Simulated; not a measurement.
# N on W(100): change of the work function, part 3 of 5

Wanted: Δφ(θ) for N/W(100), starting from the hollow site.

Plane-wave DFT, PBE, built-in PAW (the session's first sound run).

So far, work function, upper face (eV): step 2 (the clean slab) 4.14; step 3 (46 atoms, coverage 0.111 ML, cell 3x3) 4.13.

## (4) The covered slab, k-mesh 5×5×1, coverage 0.25 ML

System of this step: W20N (N/W(100)). The cell holds 21 atoms: 20 W and 1 N. Cell: a = 6.320 Å, b = 6.320 Å, c = 24.886 Å, α = 90.0°, β = 90.0°, γ = 90.0°. Vacuum lies along c.

Another coverage, to see how the dipoles act on each other as their distance changes.

Contents of input.yaml:

```yaml
crystal:
  lattice:
    - [6.32, 0.0, 0.0]
    - [0.0, 6.32, 0.0]
    - [0.0, 0.0, 24.886267364]
  atoms:
    - { symbol: W, position: [0.0, 0.0, 0.3616452346] }
    - { symbol: W, position: [0.25, 0.25, 0.4251340647] }
    - { symbol: W, position: [0.0, 0.0, 0.488499913] }
    - { symbol: W, position: [0.25, 0.25, 0.554531112] }
    - { symbol: W, position: [0.0, 0.0, 0.6118188984] }
    - { symbol: W, position: [0.0, 0.5, 0.3616452346] }
    - { symbol: W, position: [0.25, 0.75, 0.4251340647] }
    - { symbol: W, position: [0.0, 0.5, 0.488499913] }
    - { symbol: W, position: [0.25, 0.75, 0.554531112] }
    - { symbol: W, position: [0.0, 0.5, 0.6118188984] }
    - { symbol: W, position: [0.5, 0.0, 0.3616452346] }
    - { symbol: W, position: [0.75, 0.25, 0.4251340647] }
    - { symbol: W, position: [0.5, 0.0, 0.488499913] }
    - { symbol: W, position: [0.75, 0.25, 0.554531112] }
    - { symbol: W, position: [0.5, 0.0, 0.6118188984] }
    - { symbol: W, position: [0.5, 0.5, 0.3616452346] }
    - { symbol: W, position: [0.75, 0.75, 0.4251340647] }
    - { symbol: W, position: [0.5, 0.5, 0.488499913] }
    - { symbol: W, position: [0.75, 0.75, 0.554531112] }
    - { symbol: W, position: [0.5, 0.5, 0.6118188984] }
    - { symbol: "N", position: [0.25, 0.25, 0.6383547654] }
kpoints:
  mp_grid: { grid: [5, 5, 1] }
hamiltonian:
  xc: pbe
scf:
  occupations: { method: fermi_dirac, width: 0.1 }
  convergence: { dr2_threshold: 1.0e-08 }
efield:
  axis: 3
  dipole_correction: true
  ramp_position: 0.97
  ramp_width: 0.06
relax:
  f_tol: 0.02
  max_steps: 60
  constraints: [{ sites: [0, 1, 5, 6, 10, 11, 15, 16] }]
output:
  bader: true
  dos: { projected: true, e_range: [-8, 4] }
  write_potential: true
  write_density: true
  volumetric_format: npy
  elf: true
```

The run is started by

```bash
> dft run input.yaml --threads 4 --pin off --max-ram 12288MiB --backend cpu --events-out ev --progress --plain --runs-dir out
```

Numbers of over 12 decimals in the logs are rounded to 6 here.

The log of the run:

```text
[...]
Crystal: 21 atoms, lattice volume = 994.017 Å³
Basis set: ecut = 420 eV, 19471 PW (Γ), exchange–correlation on 90×90×360 points (8 copies of the dense FFT grid, shifted against one another)
Bands: 171, of which v1, the nominal top of the filled ones, is band 143 counted from 1 (142 counted from 0)
Symmetry: 8 space group operations
[...]
k-points: 6 of 25
[...]
SCF iter   1: F=—  HF=-208062.322820 eV  |F-HF|=—  |Δ(HF+E_count)|=         —  Δρ=5.92e-3  dr2=1.54e0  ethr=1.77e-3  p=0.001 e·Å  D=1.63e-4 V/Å  ΔV_dip=-0.00 eV  dr2_dipole=3.21e-1  V_vac-E_F(+/−)=4.35/4.35 eV  ⟨swp⟩=10.7  Hψ=5462  notcnv=0
[...]
SCF iter  11: F=-208062.228740 eV  HF=-208062.228740 eV  |F-HF|=2.76e-9  |Δ(HF+E_count)|=   1.21e-8  Δρ=2.55e-7  dr2=1.58e-9  ethr=3.51e-12  p=0.039 e·Å  D=7.07e-3 V/Å  ΔV_dip=-0.18 eV  dr2_dipole=1.46e-11  V_vac-E_F(+/−)=4.08/4.26 eV  ⟨swp⟩=11.2  Hψ=6918  notcnv=0
SCF 1 converged in 11 iterations: F = -208062.228740 eV  dr2 = 1.58e-9
[...]
relax step   1: F+E_penalty+E_count = -208062.22873960 eV  Δ(F+E_penalty+E_count) = +0.000e0 eV  max|allowed force component| = 2.929e0 eV/Å  Δτ_max = 0.0000 Å  (11 SCF iters, accepted)
[...]
SCF iter  11: F=-208062.557726 eV  HF=-208062.557726 eV  |F-HF|=9.90e-10  |Δ(HF+E_count)|=   2.05e-8  Δρ=4.83e-7  dr2=5.49e-9  ethr=3.51e-12  p=0.042 e·Å  D=7.69e-3 V/Å  ΔV_dip=-0.19 eV  dr2_dipole=4.07e-10  V_vac-E_F(+/−)=4.06/4.25 eV  ⟨swp⟩=12.3  Hψ=7810  notcnv=0
SCF 2 converged in 11 iterations: F = -208062.557726 eV  dr2 = 5.49e-9
[...]
relax step   2: F+E_penalty+E_count = -208062.55772614 eV  Δ(F+E_penalty+E_count) = -3.290e-1 eV  max|allowed force component| = 1.250e0 eV/Å  Δτ_max = 0.1958 Å  (11 SCF iters, accepted)
SCF iter   1: F=—  HF=-208062.749056 eV  |F-HF|=—  |Δ(HF+E_count)|=         —  Δρ=3.63e-3  dr2=7.96e-1  ethr=1.84e-3  p=0.042 e·Å  D=7.69e-3 V/Å  ΔV_dip=-0.19 eV  dr2_dipole=1.88e-1  V_vac-E_F(+/−)=4.06/4.25 eV  ⟨swp⟩=4.2  Hψ=2012  notcnv=0
[...]
SCF iter  10: F=-208062.713443 eV  HF=-208062.713443 eV  |F-HF|=2.30e-9  |Δ(HF+E_count)|=   2.86e-8  Δρ=4.73e-7  dr2=5.77e-9  ethr=3.51e-12  p=0.048 e·Å  D=8.71e-3 V/Å  ΔV_dip=-0.22 eV  dr2_dipole=6.09e-11  V_vac-E_F(+/−)=4.03/4.25 eV  ⟨swp⟩=10.7  Hψ=6942  notcnv=0
SCF 3 converged in 10 iterations: F = -208062.713443 eV  dr2 = 5.77e-9
relax step   3: F+E_penalty+E_count = -208062.71344328 eV  Δ(F+E_penalty+E_count) = -1.557e-1 eV  max|allowed force component| = 2.083e-1 eV/Å  Δτ_max = 0.0640 Å  (10 SCF iters, accepted)
[...]
relax step   4: F+E_penalty+E_count = -208062.72666810 eV  Δ(F+E_penalty+E_count) = -1.322e-2 eV  max|allowed force component| = 1.096e-1 eV/Å  Δτ_max = 0.0183 Å  (9 SCF iters, accepted)
[...]
relax step   5: F+E_penalty+E_count = -208062.72465933 eV  Δ(F+E_penalty+E_count) = +2.009e-3 eV  max|allowed force component| = 2.142e-1 eV/Å  Δτ_max = 0.0233 Å  (8 SCF iters, rejected (line search))
[...]
relax step   6: F+E_penalty+E_count = -208062.73024375 eV  Δ(F+E_penalty+E_count) = -3.576e-3 eV  max|allowed force component| = 4.597e-2 eV/Å  Δτ_max = 0.0114 Å  (8 SCF iters, accepted)
SCF iter   1: F=—  HF=-208062.730876 eV  |F-HF|=—  |Δ(HF+E_count)|=         —  Δρ=1.50e-4  dr2=6.67e-4  ethr=3.79e-6  p=0.046 e·Å  D=8.42e-3 V/Å  ΔV_dip=-0.21 eV  dr2_dipole=1.11e-4  V_vac-E_F(+/−)=4.04/4.25 eV  ⟨swp⟩=2.0  Hψ=1611  notcnv=0
[...]
SCF iter   6: F=-208062.730371 eV  HF=-208062.730371 eV  |F-HF|=1.30e-8  |Δ(HF+E_count)|=   6.16e-8  Δρ=7.19e-7  dr2=8.88e-9  ethr=3.51e-12  p=0.046 e·Å  D=8.33e-3 V/Å  ΔV_dip=-0.21 eV  dr2_dipole=4.40e-10  V_vac-E_F(+/−)=4.04/4.25 eV  ⟨swp⟩=10.2  Hψ=8412  notcnv=0
SCF 7 converged in 6 iterations: F = -208062.730371 eV  dr2 = 8.88e-9
relax step   7: F+E_penalty+E_count = -208062.73037105 eV  Δ(F+E_penalty+E_count) = -1.273e-4 eV  max|allowed force component| = 5.015e-3 eV/Å  Δτ_max = 0.0053 Å  (6 SCF iters, accepted)
[...]
SCF converged after 6 iterations
Free energy (F): -208062.730371 eV
[...]
Internal energy: -208062.058597 eV  (E = F + TS)
E sigma→0 (E₀):  -208062.394484 eV
Entropy (-TS):   -0.671774 eV (-31.989 meV/atom)
Fermi energy:    4.561946 eV
Dipole field:    D = 0.008340 V/Å  (p = 0.045811 e·Å, saw-weighted, corrected)
Work function:   Φ+ = 4.0423 eV   Φ− = 4.2499 eV
[...]
--- Forces (eV/Å), atoms counted from 1 ---
  atom   1  W      0.06171769     0.06171769     1.31244379
  atom   2  W     -0.00000000     0.00000000    -1.36885514
  atom   3  W      0.00101148     0.00101148     0.00179230
  atom   4  W      0.00000000     0.00000000    -0.00501459
  atom   5  W     -0.00106210    -0.00106210    -0.00203410
  atom   6  W      0.06171769    -0.06171769     1.31244379
  atom   7  W     -0.00000000     0.00000000    -1.15931157
  atom   8  W      0.00101148    -0.00101148     0.00179230
  atom   9  W     -0.00000000     0.00000000    -0.00064150
  atom  10  W     -0.00106210     0.00106210    -0.00203410
  atom  11  W     -0.06171769     0.06171769     1.31244379
  atom  12  W      0.00000000     0.00000000    -1.15931157
  atom  13  W     -0.00101148     0.00101148     0.00179230
  atom  14  W     -0.00000000     0.00000000    -0.00064150
  atom  15  W      0.00106210    -0.00106210    -0.00203410
  atom  16  W     -0.06171769    -0.06171769     1.31244379
  atom  17  W     -0.00000000     0.00000000    -1.55640194
  atom  18  W     -0.00101148    -0.00101148     0.00179230
  atom  19  W     -0.00000000     0.00000000    -0.00191236
  atom  20  W      0.00106210     0.00106210    -0.00203410
  atom  21  N      0.00000000     0.00000000     0.00325260
  max |Σ_I F_I| component: 2.96e-5 eV/Å
--- Band table (eV; the first three rows and the last of 6) ---
  k-point 0: bands = [... 139 lower, 4.3825, 4.5745, 4.5745, 4.5994, 4.6877, 4.8552, 4.8552, 5.2121, ... 24 higher]
  k-point 1: bands = [... 139 lower, 4.3570, 4.4775, 4.6016, 4.6815, 4.7118, 4.9197, 4.9237, 5.1369, ... 24 higher]
  k-point 2: bands = [... 139 lower, 4.0136, 4.4970, 4.6046, 4.7899, 4.9377, 4.9583, 4.9974, 5.1207, ... 24 higher]
  k-point 5: bands = [... 139 lower, 4.2278, 4.3102, 4.3188, 4.3767, 4.3962, 4.4765, 4.6041, 4.6158, ... 24 higher]
--- Relaxed structure (7 steps of the walk, 6 accepted, 0 SCFs on fresh bases) ---
  F+E_penalty+E_count = -208062.73037105 eV   max|allowed force component| = 5.015e-3 eV/Å
  atoms:
    - { symbol: W, position: [0.0, 0.0, 0.361645] }
    - { symbol: W, position: [0.250000, 0.250000, 0.425134] }
    - { symbol: W, position: [-0.0029577, -0.0029577, 0.488853] }
    - { symbol: W, position: [0.250000, 0.250000, 0.548695] }
    - { symbol: W, position: [0.011896, 0.011896, 0.614074] }
    - { symbol: W, position: [0.0, 0.500000, 0.361645] }
    - { symbol: W, position: [0.250000, 0.750000, 0.425134] }
    - { symbol: W, position: [-0.0029577, 0.502958, 0.488853] }
    - { symbol: W, position: [0.250000, 0.750000, 0.555337] }
    - { symbol: W, position: [0.011896, 0.488104, 0.614074] }
    - { symbol: W, position: [0.500000, 0.0, 0.361645] }
    - { symbol: W, position: [0.750000, 0.250000, 0.425134] }
    - { symbol: W, position: [0.502958, -0.0029577, 0.488853] }
    - { symbol: W, position: [0.750000, 0.250000, 0.555337] }
    - { symbol: W, position: [0.488104, 0.011896, 0.614074] }
    - { symbol: W, position: [0.500000, 0.500000, 0.361645] }
    - { symbol: W, position: [0.750000, 0.750000, 0.425134] }
    - { symbol: W, position: [0.502958, 0.502958, 0.488853] }
    - { symbol: W, position: [0.750000, 0.750000, 0.556038] }
    - { symbol: W, position: [0.488104, 0.488104, 0.614074] }
    - { symbol: N, position: [0.250000, 0.250000, 0.636064] }
--- Bader charges: 21 sites ---
  site symbol  charge [e]  shift [e]
     0      W     -0.0885     0.0000
     1      W      0.0785     0.0000
     2      W      0.0634     0.0000
     3      W      0.2922     0.0006
     4      W      0.2257     0.0005
     5      W     -0.0885     0.0000
     6      W      0.0623     0.0000
     7      W      0.0634     0.0000
     8      W      0.1045     0.0000
     9      W      0.2257     0.0005
    10      W     -0.0885     0.0000
    11      W      0.0623     0.0000
    12      W      0.0634     0.0000
    13      W      0.1045     0.0000
    14      W      0.2257     0.0005
    15      W     -0.0885     0.0000
    16      W      0.0660     0.0000
    17      W      0.0634     0.0000
    18      W     -0.1234     0.0000
    19      W      0.2257     0.0005
    20      N     -1.4493     0.0027
  estimated error of the sums over rays = 9.1e-4 e
```

The job ended after 6.8 min (4 threads of Arm Neoverse V1, shared host; peak memory 3.7 GiB).

The steps of the relaxation:

```csv
step,energy less that of the first step (eV),largest force component (eV/Å)
1,0.0000,2.9293
2,-0.3290,1.2503
3,-0.4847,0.2083
4,-0.4979,0.1096
5,-0.4959,0.2142
6,-0.5015,0.0460
7,-0.5016,0.0050
```

Relaxation step 5 was tried and not accepted.

The run keeps the 8 symmetry operations that it works with, so distortions that break them were not tested.

The atoms that moved most (Å):

```
atom      dx      dy      dz  length
  W4   0.000   0.000  -0.145   0.145
  W5   0.075   0.075   0.056   0.120
 W15  -0.075   0.075   0.056   0.120
 W10   0.075  -0.075   0.056   0.120
 W20  -0.075  -0.075   0.056   0.120
 N21   0.000   0.000  -0.057   0.057
 W19   0.000   0.000   0.038   0.038
 W18   0.019   0.019   0.009   0.028
```

Final coordinates:

```xyz
21
Lattice="6.3200 0.0000 0.0000 0.0000 6.3200 0.0000 0.0000 0.0000 24.8863" Properties=species:S:1:pos:R:3
W     0.0000    0.0000    9.0000
W     1.5800    1.5800   10.5800
W    -0.0187   -0.0187   12.1657
W     1.5800    1.5800   13.6550
W     0.0752    0.0752   15.2820
W     0.0000    3.1600    9.0000
W     1.5800    4.7400   10.5800
W    -0.0187    3.1787   12.1657
W     1.5800    4.7400   13.8203
W     0.0752    3.0848   15.2820
W     3.1600    0.0000    9.0000
W     4.7400    1.5800   10.5800
W     3.1787   -0.0187   12.1657
W     4.7400    1.5800   13.8203
W     3.0848    0.0752   15.2820
W     3.1600    3.1600    9.0000
W     4.7400    4.7400   10.5800
W     3.1787    3.1787   12.1657
W     4.7400    4.7400   13.8377
W     3.0848    3.0848   15.2820
N     1.5800    1.5800   15.8293
```

This step gave:

```
energy at zero smearing        : -208062.3945 eV
work function, upper face      : 4.042 eV
work function, lower face      : 4.250 eV
dipole along the normal        : 0.04581 e·Å
step between the vacuum levels : -0.2075 eV
```

The density of states has structure finer than the step of the table below, so its rows give means over 0.25 eV, whole bins alone (the curve runs from -8 to 1.98 eV). Peaks (eV: height): -3.520: 55.0, -3.190: 49.4, -2.590: 45.9, -0.090: 41.5, 1.380: 41.9, 1.650: 61.0, 1.920: 52.4.

The density of states by energy, zero at the Fermi level; means over each step:

```
energy (eV)  density of states (states/eV a cell)
      -7.75                                  1.58
      -7.50                                 0.861
      -7.25                                 0.542
      -7.00                                  3.74
      -6.75                                  5.73
      -6.50                                  8.41
      -6.25                                  7.95
      -6.00                                  7.10
      -5.75                                  9.63
      -5.50                                  12.3
      -5.25                                  12.0
      -5.00                                  16.4
      -4.75                                  9.25
      -4.50                                  12.6
      -4.25                                  23.2
      -4.00                                  21.4
      -3.75                                  11.5
      -3.50                                  27.4
      -3.25                                  21.9
      -3.00                                  26.6
      -2.75                                  23.8
      -2.50                                  31.7
      -2.25                                  23.6
      -2.00                                  23.4
      -1.75                                  24.9
      -1.50                                  22.9
      -1.25                                  17.3
      -1.00                                  10.8
      -0.75                                  16.4
      -0.50                                  24.5
      -0.25                                  13.3
       0.00                                  24.1
       0.25                                  17.0
       0.50                                  15.1
       0.75                                  18.8
       1.00                                  22.8
       1.25                                  24.6
       1.50                                  25.5
       1.75                                  28.1
```

Projected DOS per atom over height of the atomic layer and energy from the Fermi level. Layers: W4 W4 W4 W4 W4 N from below.

Ten even steps from '0' (0.02 states/eV) to '9' (2.72 states/eV), each cell a mean:
```
544440
534350
523140
412130
711140
721250
210130
433340
434340
544340
454430
243652
133321
454321
122211
124211
023213
011113
000129
000002
000000
000000
```
Columns: height of the atomic layer (Å) from 9 to 15.8 (not evenly spaced); rows upwards: energy from the Fermi level (eV) from -7.96 to 1.95.

Electrostatic potential energy in the ca plane at fractional y = 0.250, with atoms of W and N within 0.2 Å of it. With pseudopotentials it is smooth inside the atoms' cores, unlike the true potential.

Values in eV, 9 rows by 16 columns, each cell a mean:
```
  8   6   2  -5   4   3  -5   3   6   8   9   9   9   9   9   9
  9   7 -20 -45  -2 -10 -48 -10   8   9   9   9   9   9   9   9
  9   8 -24 -51  -4 -13 -53 -13   8   9   9   9   9   9   9   9
  8   6  -2 -12   4   1 -13   1   7   8   9   9   9   9   9   9
  7   5   5   3   5   5   3   4   5   8   9   9   9   9   9   9
  8   7  -8 -25   2  -6 -26  -1  -5   7   9   9   9   9   9   9
  9   8 -27 -54  -5 -25 -55 -14 -48   3   9   9   9   9   9   9
  9   7 -13 -35   0 -11 -36  -4 -14   7   9   9   9   9   9   9
  8   5   4   1   5   4   1   3   5   8   9   9   9   9   9   9
```
Columns run along c (16.0 Å, from fractional 0.30 to 0.95 of the cell; values clipped at the 3rd and 97th percentile), rows up along a (6.3 Å). Atoms in or near the plane, at fractional coordinates: W at (0.43, 0.25), W at (0.55, 0.25), W at (0.43, 0.75), W at (0.56, 0.75), N at (0.64, 0.25).

ELF in the ca plane at fractional y = 0.250, with atoms of W and N within 0.2 Å of it. It is the smooth field of the valence electrons, not physical close to the nuclei.

Ten even steps from '0' (0.00) to '9' (0.81), each cell a mean:
```
44555554224555553235665443210000000000000000
34455543333455533333566543211000000000000000
23445436776345337776345543211000000000000000
23344237447324247347224433211000000000000000
23344237447324247347224433211000000000000000
23445436776345336775345543211000000000000000
34455543333455533333566543211000000000000000
44555554224555554235665443210000000000000000
44555555445555554445543432100000000000000000
34455553223456542123334554210000000000000000
33455534664356435653358997410000000000000000
23445337667334257584388799620000000000000000
23344237327324265165385289731000000000000000
23445337667334257684378799620000000000000000
33455534554356435653358997410000000000000000
34455553223456542223334554210000000000000000
44555555445555554445543432100000000000000000
```
Columns run along c (16.0 Å, from fractional 0.30 to 0.95 of the cell), rows up along a (6.3 Å). Atoms in or near the plane, at fractional coordinates: W at (0.43, 0.25), W at (0.55, 0.25), W at (0.43, 0.75), W at (0.56, 0.75), N at (0.64, 0.25).

Valence density in the ca plane at fractional y = 0.250, with atoms of W and N within 0.2 Å of it. It is the smooth field of the valence electrons, not physical close to the nuclei.

Values in e/Å³, 9 rows by 16 columns, each cell a mean:
```
0.1 0.2 0.4 0.5 0.3 0.3 0.5 0.4 0.2 0.0 0.0 0.0 0.0 0.0 0.0 0.0
0.0 0.2 1.6 3.6 0.5 0.9 3.9 0.9 0.1 0.0 0.0 0.0 0.0 0.0 0.0 0.0
0.0 0.1 1.9 4.1 0.5 1.0 4.4 1.0 0.1 0.0 0.0 0.0 0.0 0.0 0.0 0.0
0.1 0.2 0.5 0.9 0.3 0.4 0.9 0.4 0.2 0.0 0.0 0.0 0.0 0.0 0.0 0.0
0.1 0.2 0.3 0.3 0.3 0.3 0.3 0.3 0.2 0.1 0.0 0.0 0.0 0.0 0.0 0.0
0.1 0.2 0.8 1.7 0.4 0.7 1.8 0.5 0.9 0.2 0.0 0.0 0.0 0.0 0.0 0.0
0.0 0.1 2.1 4.5 0.6 1.9 4.6 1.1 2.9 0.5 0.0 0.0 0.0 0.0 0.0 0.0
0.0 0.2 1.1 2.6 0.4 1.0 2.7 0.6 1.4 0.2 0.0 0.0 0.0 0.0 0.0 0.0
0.1 0.2 0.3 0.3 0.3 0.3 0.3 0.3 0.3 0.1 0.0 0.0 0.0 0.0 0.0 0.0
```
Columns run along c (16.0 Å, from fractional 0.30 to 0.95 of the cell), rows up along a (6.3 Å). Atoms in or near the plane, at fractional coordinates: W at (0.43, 0.25), W at (0.55, 0.25), W at (0.43, 0.75), W at (0.56, 0.75), N at (0.64, 0.25).

The relaxation took 7 steps and lowered the energy by 0.50 eV; the largest force on the free atoms ends at 0.0050 eV/Å.

By hand: a sheet of dipoles makes a step −p/(ε₀A) in the electron's potential. With e/ε₀ = 180.95 V·Å, p = 0.04581 e·Å and A = 39.94 Å², that is −180.95 × (0.04581) / 39.94 = -0.208 eV, and the two vacuum levels of the run differ by -0.208 eV.

The covered face has 4.04 eV, -0.10 eV against the clean one; the bare back face has moved by +0.00 eV, a measure of how thin the slab is.

(Part 3 of 5 ends here.)

[Logs are printed without paths, hosts, clocks, repeated set-up lines and the standing remarks that a program may print on its own settings, such as how far it seeks lower states.]

[Hosts, paths, dates, database ids (printed as entryN), source tags and the programs' standing remarks are cut or masked in the printed files.]

[Maps of the electrostatic potential energy from the program leave out the sawtooth potential of an applied field or a dipole correction, so their vacuum need not be flat; planar profiles and work functions include it.]

[The density of states shown here was stored with 400 of the rows of the run's finer table, so its peaks can read low, often by over a quarter, or be missed, and its means over a window can be off by a tenth or more.]
